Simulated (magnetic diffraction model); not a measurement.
# Ce₃Pt₄Pb₁₃ below its ordering temperature

Space group Pm-3n (no. 223), a = 10.2500 Å.

```csv
site,atom,x,y,z
2a,Pb,1/2,1/2,1/2
24k,Pb,0.6884,0.8468,0
8e,Pt,1/4,3/4,1/4
6d,Ce,1/2,0,1/4
```

This is a made-up structure (elements placed in a structure type, unrelaxed), so the numbers test the method and describe no known phase.

Only Ce is taken to order (form factors of Ce3+); orders and moment sizes are assumed, and not adapted to the symmetry. Radiation: neutrons of λ = 2.567 Å, 2° to 65°; isotropic B of 0.5 Å² (Pb), 0.61 Å² (Pt) and 0.64 Å² (Ce). Simulated constant-wavelength pattern: nuclear and magnetic terms add, the magnetic one as |2.695 fm × Σ f S⊥ exp(2πi Q·r) exp(−B s²)|², summed over all Q at one angle with the factor 1/(sin²θ cos θ). For a modulated order the moment at position r is S exp(−2πi k·r) + c.c., with S = m/2 for a sine wave of amplitude m and S = m(u + iv)/2 for moments turning in a plane, u and v being orthogonal unit vectors in it; the phase factor of the sum at Q = H + k is then exp(2πi H·r). Free-ion form factors, Sears's scattering lengths of 1992, no absorption; a label names one of the reflections at its angle. The strongest nuclear line in the range is 100, and lines under 0.2 are left out.

Above the ordering temperature:

```
2θ (°)    index      I
 20.40  (1 1 0)    0.8
 29.01  (2 0 0)   10.6
 32.52  (2 1 0)    6.4
 35.72  (2 1 1)    0.8
 41.49  (2 2 0)    2.3
 46.65  (3 1 0)   14.5
 51.41  (2 2 2)    1.7
 53.68  (3 2 0)  100.0
 55.88  (3 2 1)   39.8
 60.12  (4 0 0)   21.4
 62.17  (4 1 0)   22.2
 64.18  (4 1 1)    7.9
```

Below it (cell unchanged):

```csv
2θ (°),I
3.59,2.1
14.83,1.0
18.01,0.2
20.40,0.8
25.32,0.4
29.01,10.6
31.03,0.2
32.52,6.4
32.73,0.3
34.35,0.3
35.72,0.8
41.49,2.3
41.66,0.6
46.65,14.5
46.81,0.3
51.41,1.7
53.68,100.0
55.88,39.8
60.12,21.4
62.17,22.2
64.18,7.9
```

**Question.** Check that the new lines index with k = (1/4 0 0), then choose among these models:
A. moments turning in the plane of [010] and [001], 1.9 μB on Ce; signs + at (1/2, 0, 1/4), + at (1/2, 0, 3/4), + at (0, 1/4, 1/2), − at (3/4, 1/2, 0), + at (0, 3/4, 1/2), − at (1/4, 1/2, 0)
B. a sine wave with moments along [010] (amplitudes given), 1.9 μB on Ce; signs + at (1/2, 0, 1/4), + at (1/2, 0, 3/4), + at (0, 1/4, 1/2), − at (3/4, 1/2, 0), + at (0, 3/4, 1/2), − at (1/4, 1/2, 0)
C. moments turning in the plane of [100] and [010], 1.9 μB on Ce; signs + at (1/2, 0, 1/4), + at (1/2, 0, 3/4), + at (0, 1/4, 1/2), − at (3/4, 1/2, 0), + at (0, 3/4, 1/2), − at (1/4, 1/2, 0)
D. a sine wave with moments along [100] (amplitudes given), 1.9 μB on Ce; signs + at (1/2, 0, 1/4), + at (1/2, 0, 3/4), + at (0, 1/4, 1/2), − at (3/4, 1/2, 0), + at (0, 3/4, 1/2), − at (1/4, 1/2, 0)

The new lines index as (1/4 0 0) at 3.59°, (1/4 1 0) at 14.83°, (7/4 0 0) at 25.32° and (5/4 2 0) at 34.35°, that is as H ± k with k = (1/4 0 0), one of 3 inequivalent arms of its star (k and −k counted as one), which a powder can't tell apart. Satellites come in pairs about each point of the reciprocal lattice.

Magnetic intensity, observed (below minus above) and for each model:

| 2θ (°) | index | observed | A | B | C | D |
| --- | --- | --- | --- | --- | --- | --- |
| 3.59 | (1/4 0 0) | 2.1 | 4.1 | 2.1 | 2.1 | <0.2 |
| 14.83 | (1/4 1 0) | 1.0 | 2.0 | 1.0 | 2.8 | 1.8 |
| 25.32 | (7/4 0 0) | 0.4 | 0.7 | 0.4 | 0.4 | <0.2 |
| 31.03 | (3/4 2 0) | 0.2 | 0.5 | 0.2 | 0.6 | 0.4 |
| 32.73 | (9/4 0 0) | 0.3 | 0.6 | 0.3 | 0.3 | <0.2 |
| 34.35 | (5/4 2 0) | 0.3 | 0.6 | 0.3 | 0.7 | 0.4 |
| 41.66 | (7/4 2 1) | 0.6 | 1.2 | 0.6 | 1.4 | 0.8 |
| 46.81 | (9/4 2 1) | 0.3 | 0.6 | 0.3 | 0.6 | 0.3 |

Model B matches.

The structure used: k = (1/4 0 0), a sine wave with moments along [010] (amplitudes given), 1.9 μB on Ce; signs + at (1/2, 0, 1/4), + at (1/2, 0, 3/4), + at (0, 1/4, 1/2), − at (3/4, 1/2, 0), + at (0, 3/4, 1/2), − at (1/4, 1/2, 0).

[Logs are printed without paths, hosts, clocks, repeated set-up lines and the standing remarks that a program may print on its own settings, such as how far it seeks lower states.]
